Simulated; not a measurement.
# Simulated STM of V(100)-(3x1)-As, hollow site, part 2 of 4

Wanted: filled- and empty-state images of V(100)-(3x1)-As, hollow site.

Plane-wave DFT, LDA, built-in PAW (the session's first sound run).

So far, work function, upper face (eV): step 2 (relaxing the slab) 4.66.

### Step 3. Images and spectra

This step: plane-wave DFT, LDA, built-in PAW; Tersoff-Hamann images.

In the Tersoff-Hamann model the current follows the density of the states between the Fermi level and the bias, at the tip's place. That density is a faint tail, so the mesh is dense, empty bands are added and converged tightly, and narrow windows give the spectrum.

Input file input.yaml:

```yaml
crystal:
  lattice:
    - [9.06, 0.0, 0.0]
    - [0.0, 3.02, 0.0]
    - [0.0, 0.0, 24.8103491181]
  atoms:
    - { symbol: V, position: [1.7e-09, 0.0, 0.3425989679] }
    - { symbol: V, position: [0.3333333317, 0.0, 0.3425989679] }
    - { symbol: V, position: [0.6666666667, 0.0, 0.3425989679] }
    - { symbol: V, position: [0.1666666667, 0.5, 0.4034606669] }
    - { symbol: V, position: [0.5000000017, 0.5, 0.4034606669] }
    - { symbol: V, position: [0.8333333317, 0.5, 0.4034606669] }
    - { symbol: V, position: [-1.85959e-05, 0.0, 0.459250198] }
    - { symbol: V, position: [0.3333519292, 0.0, 0.459250198] }
    - { symbol: V, position: [0.6666666667, 0.0, 0.4590092553] }
    - { symbol: V, position: [0.1666666667, 0.5, 0.5174609477] }
    - { symbol: V, position: [0.5015356268, 0.5, 0.5183722773] }
    - { symbol: V, position: [0.8317977065, 0.5, 0.5183722773] }
    - { symbol: V, position: [-0.006560198, 0.0, 0.57225756] }
    - { symbol: V, position: [0.3398935313, 0.0, 0.57225756] }
    - { symbol: V, position: [0.6666666667, 0.0, 0.5659164357] }
    - { symbol: As, position: [0.1666666667, 0.5, 0.6210029255] }
kpoints:
  mp_grid: { grid: [8, 20, 1] }
hamiltonian:
  xc: lda
scf:
  occupations: { method: fermi_dirac, width: 0.05 }
  convergence: { dr2_threshold: 1.0e-09 }
  n_extra_bands: 31
efield:
  axis: 3
  dipole_correction: true
  ramp_position: 0.97
  ramp_width: 0.06
output:
  band_densities:
    - { e_range: [-0.3, 0] }
    - { e_range: [-1.0, 0] }
    - { e_range: [-2.0, 0] }
    - { e_range: [0, 0.3] }
    - { e_range: [0, 1.0] }
    - { e_range: [0, 2.0] }
    - { e_range: [-2.0, -1.8] }
    - { e_range: [-1.8, -1.6] }
    - { e_range: [-1.6, -1.4] }
    - { e_range: [-1.4, -1.2] }
    - { e_range: [-1.2, -1.0] }
    - { e_range: [-1.0, -0.8] }
    - { e_range: [-0.8, -0.6] }
    - { e_range: [-0.6, -0.4] }
    - { e_range: [-0.4, -0.2] }
    - { e_range: [-0.2, 0.0] }
    - { e_range: [0.0, 0.2] }
    - { e_range: [0.2, 0.4] }
    - { e_range: [0.4, 0.6] }
    - { e_range: [0.6, 0.8] }
    - { e_range: [0.8, 1.0] }
    - { e_range: [1.0, 1.2] }
    - { e_range: [1.2, 1.4] }
    - { e_range: [1.4, 1.6] }
    - { e_range: [1.6, 1.8] }
    - { e_range: [1.8, 2.0] }
  band_residual_tolerance: 0.0001
  dos: { projected: true, e_range: [-5, 4] }
  write_potential: true
  write_density: true
  volumetric_format: npy
```

On the command line:

```console
dft run input.yaml --threads 4 --pin off --max-ram 12288MiB --backend cpu --events-out ev --progress --plain --runs-dir out
```

Numbers of over 12 decimals in the logs are rounded to 6 here.

Output:

```text
[...]
Crystal: 16 atoms, lattice volume = 678.841 Å³
Basis set: ecut = 420 eV, 13203 PW (Γ)
Bands: 136, of which v1, the nominal top of the filled ones, is band 105 counted from 1 (104 counted from 0)
Symmetry: 4 space group operations
[...]
k-points: 55 of 160
[...]
SCF iter   1: F=—  HF=-47672.649308 eV  |F-HF|=—  |Δ(HF+E_count)|=         —  Δρ=1.23e-2  dr2=2.30e0  ethr=1.77e-3  p=-0.086 e·Å  D=-2.30e-2 V/Å  ΔV_dip=0.57 eV  dr2_dipole=3.60e-2  V_vac-E_F(+/−)=4.64/4.07 eV  ⟨swp⟩=9.5  Hψ=33820  notcnv=0  defer=85
[...]
SCF iter  12: F=-47672.525269 eV  HF=-47672.525269 eV  |F-HF|=5.46e-10  |Δ(HF+E_count)|=   2.26e-9  Δρ=2.46e-7  dr2=7.91e-10  ethr=1.00e-12  p=-0.087 e·Å  D=-2.33e-2 V/Å  ΔV_dip=0.58 eV  dr2_dipole=7.60e-12  V_vac-E_F(+/−)=4.68/4.10 eV  ⟨swp⟩=16.0  Hψ=30466  notcnv=0
SCF 1 converged in 12 iterations: F = -47672.525269 eV  dr2 = 7.91e-10
[...]
NSCF: frozen V_eff on 55 k-points
efield: sawtooth ramp at fractional position 0.9700 (kept from the solve that this one continues, or follows in the run), width 0.0600; the density the first Hamiltonian is built on has a dipole p = -0.087 e·Å; the dipole correction subtracts the counter field D = -2.33e-2 V/Å, which shifts the + side's vacuum level by +0.58 eV against the − side's; the planar-averaged density in the ramp window peaks in size at 1.4e-6 e/Å³
[...]
SCF converged after 12 iterations
Free energy (F): -47672.525269 eV
[...]
Internal energy: -47672.368288 eV  (E = F + TS)
E sigma→0 (E₀):  -47672.446779 eV
Entropy (-TS):   -0.156981 eV (-9.811 meV/atom)
Fermi energy:    2.330990 eV
Dipole field:    D = -0.023277 V/Å  (p = -0.087325 e·Å, saw-weighted, corrected)
Work function:   Φ+ = 4.6755 eV   Φ− = 4.0980 eV
[...]
--- Band table (eV; the first three rows and the last of 55) ---
  k-point 0: bands = [... 101 lower, 2.3523, 2.4087, 2.4180, 2.5505, 2.5719, 2.5879, 2.7517, 2.7523, ... 27 higher]
  k-point 1: bands = [... 101 lower, 2.3278, 2.3511, 2.3912, 2.5196, 2.5703, 2.5787, 2.6274, 2.6873, ... 27 higher]
  k-point 2: bands = [... 101 lower, 2.2504, 2.3070, 2.3301, 2.3435, 2.4606, 2.4635, 2.6165, 2.6345, ... 27 higher]
  k-point 54: bands = [... 101 lower, 2.1778, 2.1831, 2.2638, 2.3051, 2.4461, 2.5034, 2.7127, 2.8731, ... 27 higher]
--- Band densities, each state counted as filled ---
  window                                       electrons  max residual (eV)  cut levels
  e_range: [-0.3, 0]                            6.775000             2.8e-6           0
  e_range: [-1, 0]                             26.600000             2.8e-6           0
  e_range: [-2, 0]                             48.775000             2.8e-6           0
  e_range: [0, 0.3]                             6.362500             1.4e-5           0
  e_range: [0, 1]                              21.137500             4.9e-5           0
  e_range: [0, 2]                              44.175000             6.7e-6           0
  e_range: [-2, -1.8]                           3.212500             2.0e-6           0
  e_range: [-1.8, -1.6]                         3.112500             2.1e-6           0
  e_range: [-1.6, -1.4]                         4.962500             2.3e-6           0
  e_range: [-1.4, -1.2]                         5.212500             2.2e-6           0
  e_range: [-1.2, -1]                           5.675000             2.5e-6           0
  e_range: [-1, -0.8]                           6.850000             2.4e-6           0
  e_range: [-0.8, -0.6]                         5.400000             2.5e-6           0
  e_range: [-0.6, -0.4]                         4.837500             2.5e-6           0
  e_range: [-0.4, -0.2]                         5.387500             2.5e-6           0
  e_range: [-0.2, 0]                            4.125000             2.8e-6           0
  e_range: [0, 0.2]                             3.700000             1.4e-5           0
  e_range: [0.2, 0.4]                           4.950000             1.3e-5           0
  e_range: [0.4, 0.6]                           4.637500             3.8e-5           0
  e_range: [0.6, 0.8]                           4.812500             4.9e-5           0
  e_range: [0.8, 1]                             3.037500             4.3e-5           0
  e_range: [1, 1.2]                             3.625000             4.2e-5           0
  e_range: [1.2, 1.4]                           4.875000             3.5e-5           0
  e_range: [1.4, 1.6]                           5.800000             3.3e-5           0
  e_range: [1.6, 1.8]                           4.325000             1.7e-5           0
  e_range: [1.8, 2]                             4.412500             6.7e-6           0
```

Elapsed: 7.6 min, on 4 threads of Arm Neoverse V2, shared host; peak memory 5.6 GiB.

The column dr2 measures how far the density is from self-consistency, as an energy; F and HF (Harris–Foulkes) agree once it is small.

Numbers from this step:

```yaml
energy_at_zero_smearing: -47672.4468 eV
work_function_upper_face: 4.675 eV
work_function_lower_face: 4.098 eV
dipole_along_the_normal: -0.08732 e·Å
decay_constant_at_minus_0p3_v: 1.237 Å⁻¹
decay_constant_at_minus_1_v: 1.252 Å⁻¹
decay_constant_at_minus_2_v: 1.295 Å⁻¹
decay_constant_at_plus_0p3_v: 1.200 Å⁻¹
decay_constant_at_plus_1_v: 1.145 Å⁻¹
decay_constant_at_plus_2_v: 1.081 Å⁻¹
step_between_the_vacuum_levels: 0.5775 eV
```

Tip height over the top atom over a1 and a2. Constant current at the density 2.560e-04 e/Å^3, sample bias +2 V.

Values in Å, 12 rows by 16 columns, each cell a mean:
```
3.00 3.14 3.23 3.23 3.13 2.97 2.86 2.81 2.83 2.87 2.90 2.89 2.85 2.82 2.83 2.91
3.01 3.16 3.26 3.25 3.15 2.98 2.84 2.80 2.82 2.86 2.89 2.88 2.84 2.80 2.82 2.91
3.01 3.18 3.29 3.28 3.17 2.98 2.82 2.77 2.80 2.85 2.88 2.87 2.82 2.78 2.79 2.90
3.02 3.20 3.32 3.31 3.20 2.98 2.80 2.74 2.78 2.84 2.87 2.85 2.81 2.75 2.76 2.88
3.02 3.22 3.34 3.33 3.21 2.98 2.78 2.72 2.77 2.82 2.86 2.84 2.79 2.73 2.74 2.88
3.03 3.23 3.35 3.34 3.22 2.98 2.77 2.70 2.76 2.82 2.85 2.84 2.78 2.72 2.72 2.87
3.03 3.23 3.34 3.34 3.22 2.98 2.77 2.71 2.76 2.82 2.85 2.84 2.79 2.72 2.73 2.87
3.02 3.21 3.33 3.32 3.21 2.98 2.79 2.73 2.77 2.83 2.86 2.85 2.80 2.74 2.75 2.88
3.02 3.19 3.30 3.30 3.19 2.98 2.81 2.76 2.79 2.84 2.87 2.86 2.82 2.77 2.78 2.89
3.01 3.17 3.27 3.26 3.16 2.98 2.84 2.79 2.81 2.86 2.89 2.87 2.83 2.79 2.81 2.90
3.00 3.15 3.24 3.24 3.14 2.97 2.85 2.81 2.83 2.87 2.89 2.88 2.85 2.81 2.83 2.91
3.00 3.14 3.23 3.22 3.13 2.97 2.86 2.82 2.84 2.87 2.90 2.89 2.85 2.82 2.83 2.91
```
Columns: a1 from 0 to 0.984; rows upwards: a2 from 0 to 0.958.

Tip height over the top atom over a1 and a2. Constant current at the density 1.681e-05 e/Å^3, sample bias -0.3 V.

Ten even steps from '0' (2.73 Å) to '9' (3.37 Å):
```
3445544321100000001122
3455554321100000001123
3456654321100000001123
3566765421100000001123
4567775432100000001123
4678876432100000001124
5688886532100000001124
5789987532100000001134
5789987532100000001134
5799997532100000001135
5799997642100000001135
5799997642100000001135
5799997642100000001135
5799997532100000001135
5789987532100000001134
5789987532100000001134
5688886532100000001124
4678876432100000001124
4567775432100000001123
3566765421100000001123
3456654321100000001123
3455554321100000001123
3445544321100000001122
3445544321100000001122
```
Columns: a1 from 0 to 0.984; rows upwards: a2 from 0 to 0.958.

Tip height over the top atom over a1 and a2. Constant current at the density 5.351e-05 e/Å^3, sample bias -1 V.

Ten even steps from '_' (2.64 Å) to '@' (3.33 Å):
```
++************++==--::..__________..::--==++
++************++==--::..__________..::--==++
++****####****++==--::..__________..::--==++
++**########****==--::..__________..::--==++
**####%%%%####**++--::..__________..::--==++
**##%%%%%%%%##**++--::..__________..::--==**
**##%%%%@@%%##**++==::..__________..::--==**
**%%%%@@@@%%%%##++==::..__________..::--==**
##%%@@@@@@@@%%##++==::..__________..::--++**
##%%@@@@@@@@%%##++==::..__________..::--++**
##%%@@@@@@@@%%##++==::..__________..::--++**
##%%@@@@@@@@%%##++==::..__________..::--++**
##%%@@@@@@@@%%##++==::..__________..::--++**
##%%@@@@@@@@%%##++==::..__________..::--++**
##%%@@@@@@@@%%##++==::..__________..::--++**
**%%%%@@@@%%%%##++==::..__________..::--==**
**##%%%%@@%%##**++==::..__________..::--==**
**##%%%%%%%%##**++--::..__________..::--==**
**####%%%%####**++--::..__________..::--==++
++**########****==--::..__________..::--==++
++****####****++==--::..__________..::--==++
++************++==--::..__________..::--==++
++************++==--::..__________..::--==++
++++**********++==--::..__________..::--==++
```
Columns: a1 from 0 to 0.984; rows upwards: a2 from 0 to 0.958.

Tip height over the top atom over a1 and a2. Constant current at the density 9.100e-05 e/Å^3, sample bias -2 V.

Ten even steps from '_' (2.52 Å) to '@' (3.36 Å):
```
++****####****++==--::..__________..::--==++
++**########****++--::..__________..::--==++
****########****++--::..__________..::--==++
**####%%%%####**++==::..__________..::--==++
**##%%%%%%%%##**++==::..__________..::--==**
**##%%%%%%%%##**++==::..__________..::--++**
**%%%%@@@@%%%%##++==::..__________..::--++**
##%%@@@@@@@@%%##++==--..__________..::--++**
##%%@@@@@@@@%%##**==--..__________..::--++**
##%%@@@@@@@@%%##**==--....________..::--++**
##%%@@@@@@@@%%##**==--....________..::--++##
##%%@@@@@@@@%%##**==--....________..::--++##
##%%@@@@@@@@%%##**==--....________..::--++##
##%%@@@@@@@@%%##**==--....________..::--++**
##%%@@@@@@@@%%##**==--..__________..::--++**
##%%@@@@@@@@%%##++==--..__________..::--++**
**%%%%@@@@%%%%##++==::..__________..::--++**
**##%%%%%%%%##**++==::..__________..::--++**
**##%%%%%%%%##**++==::..__________..::--==**
**####%%%%####**++==::..__________..::--==++
****########****++--::..__________..::--==++
++**########****++--::..__________..::--==++
++****####****++==--::..__________..::--==++
++****####****++==--::..__________..::--==++
```
Columns: a1 from 0 to 0.984; rows upwards: a2 from 0 to 0.958.

Density over a1 and a2. Constant height 5 Å over the top atom, sample bias +0.3 V.

Values in units of 1e-7 e/Å³, 12 rows by 16 columns, each cell a mean:
```
1.0 1.2 1.3 1.2 1.2 1.0 0.9 0.8 0.7 0.6 0.6 0.6 0.7 0.7 0.8 0.9
1.1 1.2 1.3 1.3 1.2 1.0 0.9 0.8 0.7 0.6 0.6 0.6 0.7 0.7 0.8 1.0
1.1 1.2 1.3 1.3 1.2 1.0 0.9 0.8 0.7 0.6 0.6 0.6 0.7 0.7 0.8 1.0
1.1 1.3 1.4 1.4 1.3 1.1 0.9 0.8 0.7 0.6 0.6 0.6 0.7 0.7 0.8 1.0
1.1 1.3 1.4 1.4 1.3 1.1 0.9 0.8 0.7 0.6 0.6 0.6 0.7 0.7 0.8 1.0
1.1 1.3 1.4 1.4 1.3 1.1 0.9 0.8 0.7 0.6 0.6 0.6 0.7 0.7 0.8 1.0
1.1 1.3 1.4 1.4 1.3 1.1 0.9 0.8 0.7 0.6 0.6 0.6 0.7 0.7 0.8 1.0
1.1 1.3 1.4 1.4 1.3 1.1 0.9 0.8 0.7 0.6 0.6 0.6 0.7 0.7 0.8 1.0
1.1 1.2 1.4 1.3 1.2 1.1 0.9 0.8 0.7 0.6 0.6 0.6 0.7 0.7 0.8 1.0
1.1 1.2 1.3 1.3 1.2 1.0 0.9 0.8 0.7 0.6 0.6 0.6 0.7 0.7 0.8 1.0
1.0 1.2 1.3 1.3 1.2 1.0 0.9 0.8 0.7 0.6 0.6 0.6 0.7 0.7 0.8 0.9
1.0 1.2 1.2 1.2 1.2 1.0 0.9 0.8 0.7 0.6 0.6 0.6 0.7 0.7 0.8 0.9
```
Columns: a1 from 0 to 0.984; rows upwards: a2 from 0 to 0.958.

Local density of states 4 A over the top atom against energy, zero at the Fermi level; values in e/(Å³ eV):

| energy (eV) | mean over the cell | over As (atom 16) | over V (atom 13) |
| --- | --- | --- | --- |
| -1.90 | 1.6e-6 | 6.1e-6 | 1.2e-6 |
| -1.70 | 2.6e-6 | 6.8e-6 | 3.1e-6 |
| -1.50 | 1.9e-6 | 5.6e-6 | 2.0e-6 |
| -1.30 | 2.9e-6 | 7.5e-6 | 3.2e-6 |
| -1.10 | 2.9e-6 | 4.2e-6 | 4.2e-6 |
| -0.90 | 4.3e-6 | 6.2e-6 | 6.1e-6 |
| -0.70 | 4.4e-6 | 9.3e-6 | 4.8e-6 |
| -0.50 | 4.0e-6 | 7.8e-6 | 4.4e-6 |
| -0.30 | 4.5e-6 | 7.9e-6 | 4.6e-6 |
| -0.10 | 4.7e-6 | 9.7e-6 | 4.6e-6 |
| 0.10 | 3.0e-6 | 6.9e-6 | 3.2e-6 |
| 0.30 | 6.4e-6 | 6.6e-6 | 6.2e-6 |
| 0.50 | 7.7e-6 | 9.8e-6 | 8.1e-6 |
| 0.70 | 1.8e-5 | 4.3e-5 | 2.1e-5 |
| 0.90 | 1.1e-5 | 2.3e-5 | 8.9e-6 |
| 1.10 | 1.6e-5 | 2.4e-5 | 1.3e-5 |
| 1.30 | 2.2e-5 | 4.1e-5 | 1.9e-5 |
| 1.50 | 1.9e-5 | 2.6e-5 | 1.9e-5 |
| 1.70 | 2.2e-5 | 5.3e-5 | 2.4e-5 |
| 1.90 | 2.2e-5 | 5.1e-5 | 2.6e-5 |

States from 0 to 1 eV. Planar mean of the window's density against height over the top atom:

| height over the top atom (Å) | planar mean of the window's density (e/Å³) |
| --- | --- |
| 1.50 | 0.00250 |
| 1.75 | 0.00148 |
| 2.00 | 8.6e-4 |
| 2.25 | 5.0e-4 |
| 2.50 | 2.8e-4 |
| 2.75 | 1.6e-4 |
| 3.00 | 9.1e-5 |
| 3.25 | 5.2e-5 |
| 3.50 | 2.9e-5 |
| 3.75 | 1.6e-5 |
| 4.00 | 9.2e-6 |
| 4.25 | 5.2e-6 |
| 4.50 | 2.9e-6 |
| 4.75 | 1.7e-6 |
| 5.00 | 9.4e-7 |
| 5.25 | 5.3e-7 |
| 5.50 | 3.0e-7 |
| 5.75 | 1.7e-7 |
| 6.00 | 9.6e-8 |
| 6.25 | 5.5e-8 |
| 6.50 | 3.1e-8 |
| 6.75 | 1.8e-8 |
| 7.00 | 1.0e-8 |
| 7.25 | 5.8e-9 |

Projected DOS per atom over height of the atomic layer and energy from the Fermi level. Layers: V3 V3 V3 V3 V3 As from below.

Ten even steps from '0' (0.04 states/eV) to '9' (3.73 states/eV), each cell a mean:
```
244320
642340
622140
412140
612160
931230
522230
533350
534341
545552
444441
232331
232221
443221
123323
123213
011113
000002
000001
000001
000001
000001
```
Columns: height of the atomic layer (Å) from 8.5 to 15.4 (not evenly spaced); rows upwards: energy from the Fermi level (eV) from -4.97 to 2.03.

Band density in the ca plane at fractional y = 0.500, with atoms of V and As within 0.2 Å of it.

Values in Å⁻³, 13 rows by 16 columns, each cell a mean:
```
0.01 0.01 0.01 0.01 0.01 0.02 0.01 0.02 0.01 0.00 0.00 0.00 0.00 0.00 0.00 0.00
0.00 0.01 0.03 0.12 0.02 0.04 0.12 0.02 0.01 0.00 0.00 0.00 0.00 0.00 0.00 0.00
0.00 0.01 0.02 0.13 0.02 0.04 0.14 0.01 0.01 0.00 0.00 0.00 0.00 0.00 0.00 0.00
0.01 0.01 0.01 0.01 0.01 0.01 0.01 0.02 0.01 0.00 0.00 0.00 0.00 0.00 0.00 0.00
0.01 0.01 0.01 0.01 0.01 0.01 0.01 0.02 0.01 0.00 0.00 0.00 0.00 0.00 0.00 0.00
0.00 0.01 0.02 0.06 0.02 0.03 0.07 0.02 0.01 0.00 0.00 0.00 0.00 0.00 0.00 0.00
0.00 0.01 0.03 0.18 0.01 0.05 0.18 0.01 0.01 0.00 0.00 0.00 0.00 0.00 0.00 0.00
0.00 0.01 0.02 0.02 0.01 0.02 0.03 0.02 0.01 0.00 0.00 0.00 0.00 0.00 0.00 0.00
0.01 0.01 0.01 0.01 0.01 0.01 0.01 0.01 0.01 0.00 0.00 0.00 0.00 0.00 0.00 0.00
0.00 0.01 0.02 0.02 0.01 0.02 0.02 0.01 0.01 0.01 0.00 0.00 0.00 0.00 0.00 0.00
0.00 0.01 0.03 0.17 0.01 0.05 0.17 0.01 0.00 0.01 0.00 0.00 0.00 0.00 0.00 0.00
0.00 0.01 0.02 0.06 0.01 0.03 0.07 0.01 0.01 0.01 0.00 0.00 0.00 0.00 0.00 0.00
0.01 0.01 0.01 0.01 0.01 0.01 0.01 0.01 0.01 0.00 0.00 0.00 0.00 0.00 0.00 0.00
```
Columns run along c (16.0 Å, from fractional 0.27 to 0.92 of the cell), rows up along a (9.1 Å). Atoms in or near the plane, at fractional coordinates: V at (0.40, 0.17), V at (0.40, 0.50), V at (0.40, 0.83), V at (0.52, 0.17), V at (0.52, 0.50), V at (0.52, 0.83), As at (0.62, 0.17).

(Continued in part 3 of 4.)

[Logs are printed without paths, hosts, clocks, repeated set-up lines and the standing remarks that a program may print on its own settings, such as how far it seeks lower states.]

[Hosts, paths, dates, database ids (printed as entryN), source tags and the programs' standing remarks are cut or masked in the printed files.]
